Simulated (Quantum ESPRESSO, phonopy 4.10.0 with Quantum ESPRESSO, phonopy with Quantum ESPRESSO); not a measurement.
# C, 4 layers: zone-centre modes from displaced atoms, part 2 of 2

Is this structure of C, 4 layers stable at the zone centre?

Quantum ESPRESSO 7.5; DFT PBEsol+D3(BJ), plane waves, GBRV ultrasoft pseudopotentials (first level; the others are named where they enter).

So far. Step 4 (From forces to phonons, Quantum ESPRESSO PBEsol+D3(BJ) …): The lowest optical mode at Γ lies at 14 cm⁻¹. The 9 lowest optical modes, in which whole layers slide or breathe, lie at 14, 26, 35, 46, 86 and 110 cm⁻¹.

**6. Forces on displaced atoms, Quantum ESPRESSO PBEsol+D2 (own cell)**

Contents of forces.py:

```python
import os
import numpy as np
from ase.io import read, write
from ase.calculators.espresso import Espresso, EspressoProfile
from glob import glob

def calculator(label):
    return Espresso(profile=EspressoProfile(command='mpirun -n 4 pw.x -nk 4', pseudo_dir=os.path.abspath('pseudo')), directory=label,
                    pseudopotentials={'C': 'C.upf'}, kpts=(12, 12, 1),
                    input_data=dict(ecutwfc=45.0, ecutrho=270.0, occupations='smearing', smearing='fd', degauss=0.00735, conv_thr=1e-10,
                                    mixing_beta=0.7, electron_maxstep=200, tprnfor=True, tstress=False, disk_io='none', vdw_corr='grimme-d2'))

forces = []
for name in sorted(glob('POSCAR-*')):
    atoms = read(name, format='vasp')
    atoms.calc = calculator(name.replace('POSCAR', 'disp'))
    forces.append(atoms.get_forces())
    print(name, 'energy', round(atoms.get_potential_energy(), 6), 'eV  largest force', round(float(abs(forces[-1]).max()), 5), 'eV/A', flush=True)
np.save('forces.npy', np.array(forces))
```

Contents of POSCAR:

```
C 
 1.0000000000000000
     1.2279879190872549   -2.1269374669399048    0.0000000000000000
     1.2279879190872554    2.1269374669399053    0.0000000000000000
     0.0000000000000000    0.0000000000000000   25.0500000000000007
 C  
   8
Direct
 -0.0000000000000000  0.0000000000000000  0.3167787000000000
  0.3333333333333332  0.6666666666666665  0.3167376000000000
 -0.0000000000000000  0.0000000000000000  0.4389080000000001
  0.6666666666666665  0.3333333333333333  0.4389227000000001
 -0.0000000000000000  0.0000000000000000  0.5610920000000000
  0.3333333333333332  0.6666666666666665  0.5610773000000000
 -0.0000000000000000  0.0000000000000000  0.6832213000000000
  0.6666666666666665  0.3333333333333333  0.6832624000000000
```

Contents of displace.py:

```python
import phonopy
from phonopy.interface.calculator import read_crystal_structure, write_supercells_with_displacements

cell, info = read_crystal_structure('POSCAR', interface_mode='vasp')
ph = phonopy.Phonopy(cell, supercell_matrix=[1, 1, 1], primitive_matrix='P')
ph.generate_displacements(distance=0.02, is_diagonal=False)
write_supercells_with_displacements('vasp', ph.supercell, ph.supercells_with_displacements)
ph.save('phonopy_disp.yaml')
print(len(ph.supercells_with_displacements), 'displaced supercells of', len(ph.supercell), 'atoms')
```

On the command line:

```
$ python displace.py
$ python forces.py
```

The job ended after 3.5 min (4 MPI ranks of Arm Neoverse V1, shared host; 14 min of CPU time).

The largest force components lie between 0.34 and 0.98 eV/Å. The forces are taken at 45 Ry, well under the cutoff of the relaxation, so they carry a larger basis error.

**7. Force constants by phonopy, Quantum ESPRESSO PBEsol+D2 (own cell)**

Contents of phonons.py:

```python
import numpy as np
import phonopy

ph = phonopy.load('phonopy_disp.yaml', produce_fc=False, is_nac=False)
f = np.load('forces.npy')
ph.forces = f - f.mean(axis=1, keepdims=True)
ph.produce_force_constants()
ph.symmetrize_force_constants()
ph.run_qpoints([[0, 0, 0]])
print('THz', np.round(ph.qpoints.frequencies[0], 3))
ph.set_irreps([0, 0, 0], degeneracy_tolerance=0.05)
ph.show_irreps()
```

On the command line:

```
$ python phonons.py
```

Numbers from this step:

* highest optical zone-centre mode (no LO-TO term): 1592 cm⁻¹
* lowest optical zone-centre mode: 21.75 cm⁻¹

No LO-TO term; unit eigenvectors of the mass-weighted matrix. Modes at Γ:

```
mode  frequency (cm⁻¹)
   1               0.0
   2               0.0
   3               0.0
   4              21.8
   5              21.8
   6              41.0
   7              41.0
   8              54.5
   9              54.5
  10              73.3
  11             136.4
  12             177.4
  13             862.1
  14             867.0
  15             872.7
  16             872.9
  17            1578.0
  18            1578.0
  19            1578.0
  20            1578.0
  21            1588.7
  22            1588.7
  23            1592.0
  24            1592.0
```

The highest optical mode goes from 1572 cm⁻¹ in the first level to 1592 cm⁻¹, in a cell 0.2 % smaller, which alone would push it that way. The 9 lowest optical modes, in which whole layers slide or breathe, lie at 22, 41, 55, 73, 136 and 177 cm⁻¹.

**8. The two compared: Quantum ESPRESSO PBEsol+D3(BJ) GBRV ultrasoft 45 (own cell) and Quantum ESPRESSO PBEsol+D2 GBRV ultrasoft 45 (own cell)**

Modes are matched by rank at each shared wavevector, so modes of unlike symmetry can be paired where their order differs.

Numbers from this step:

* root-mean-square difference: 24.38 cm⁻¹
* largest difference: 67.19 cm⁻¹

The 12 of 21 modes that differ most. Frequencies side by side:

```
q (reciprocal lattice)  mode  Quantum ESPRESSO PBEsol+D3(BJ) GBRV ultrasoft 45 (own cell) (cm⁻¹)  Quantum ESPRESSO PBEsol+D2 GBRV ultrasoft 45 (own cell) (cm⁻¹)
                 0 0 0     8                                                               34.88                                                           54.51
                 0 0 0     9                                                               34.88                                                           54.51
                 0 0 0    10                                                               46.25                                                           73.28
                 0 0 0    11                                                               85.73                                                           136.4
                 0 0 0    12                                                               110.2                                                           177.4
                 0 0 0    17                                                                1557                                                            1578
                 0 0 0    18                                                                1557                                                            1578
                 0 0 0    19                                                                1557                                                            1578
                 0 0 0    20                                                                1557                                                            1578
                 0 0 0    21                                                                1570                                                            1589
                 0 0 0    23                                                                1572                                                            1592
                 0 0 0    24                                                                1572                                                            1592
```

The largest difference on the solved modes is 67.2 cm⁻¹, 4.3 % of the first level's highest frequency, between 110 and 177 cm⁻¹ as paired by rank.

**9. The ladder**

Results and cost are set side by side.

Optical modes at the zone centre, no LO-TO term; the CPU times of displaced-cell rows hold their relaxation where they had one. Levels:

```
                                                      level  volume (Å³/atom)  highest (cm⁻¹)  median (cm⁻¹)  lowest optical (cm⁻¹)  imaginary modes  CPU time (s)
Quantum ESPRESSO PBEsol+D3(BJ) GBRV ultrasoft 45 (own cell)              16.4            1572          872.1                   13.9                0          2467
    Quantum ESPRESSO PBEsol+D2 GBRV ultrasoft 45 (own cell)             16.36            1592            867                   21.8                0          2177
```

The highest mode spans 1571.5 to 1592.0 cm⁻¹ over the rows.

**10. What came out**

- space group after relaxation: P-3m1
- highest and lowest optical mode, Quantum ESPRESSO PBEsol+D3(BJ) GBRV ultrasoft 45 (own cell): 1572 and 14 cm⁻¹
- highest and lowest optical mode, Quantum ESPRESSO PBEsol+D2 GBRV ultrasoft 45 (own cell): 1592 and 22 cm⁻¹
- highest optical zone-centre mode (no LO-TO term) (first level): 1572 cm⁻¹

**Reading.** With Quantum ESPRESSO PBEsol+D3(BJ) the optical modes of C at the zone centre run from 14 to 1572 cm⁻¹, so it is stable at Γ. Each in its own relaxed cell, Quantum ESPRESSO PBEsol+D2 GBRV ultrasoft 45 misses Quantum ESPRESSO PBEsol+D3(BJ) GBRV ultrasoft 45 by 1.6 % of its highest frequency (root mean square). The rigid-layer modes lie at 14, 26, 35, 46, 86 and 110 cm⁻¹ with PBEsol+D3(BJ); 22, 41, 55, 73, 136 and 177 cm⁻¹ with PBEsol+D2. For D2 with PBEsol, pw.x's default scale, that of PBE, was used. Where modes are paired by rank, a crossing of modes can hide larger changes than these shares show. No row of the table has an imaginary mode at the zone centre; other wavevectors were not solved. These are harmonic frequencies at zero temperature: anharmonic shifts and linewidths and thermal expansion are left out. The sheet is repeated along c with vacuum between and no cut of the Coulomb interaction. In a metal the frequencies hang on the k mesh and the smearing, most of all near Kohn anomalies. The slab follows the bulk's usual stacking. Volumes include the vacuum, so their changes are changes of area.

[Host names and launcher messages were left out of these logs when they were recorded.]

[Logs are printed without paths, hosts, clocks, repeated set-up lines and the standing remarks that a program may print on its own settings, such as how far it seeks lower states.]

[Hosts, paths, dates, database ids (printed as entryN), source tags and the programs' standing remarks are cut or masked in the printed files.]
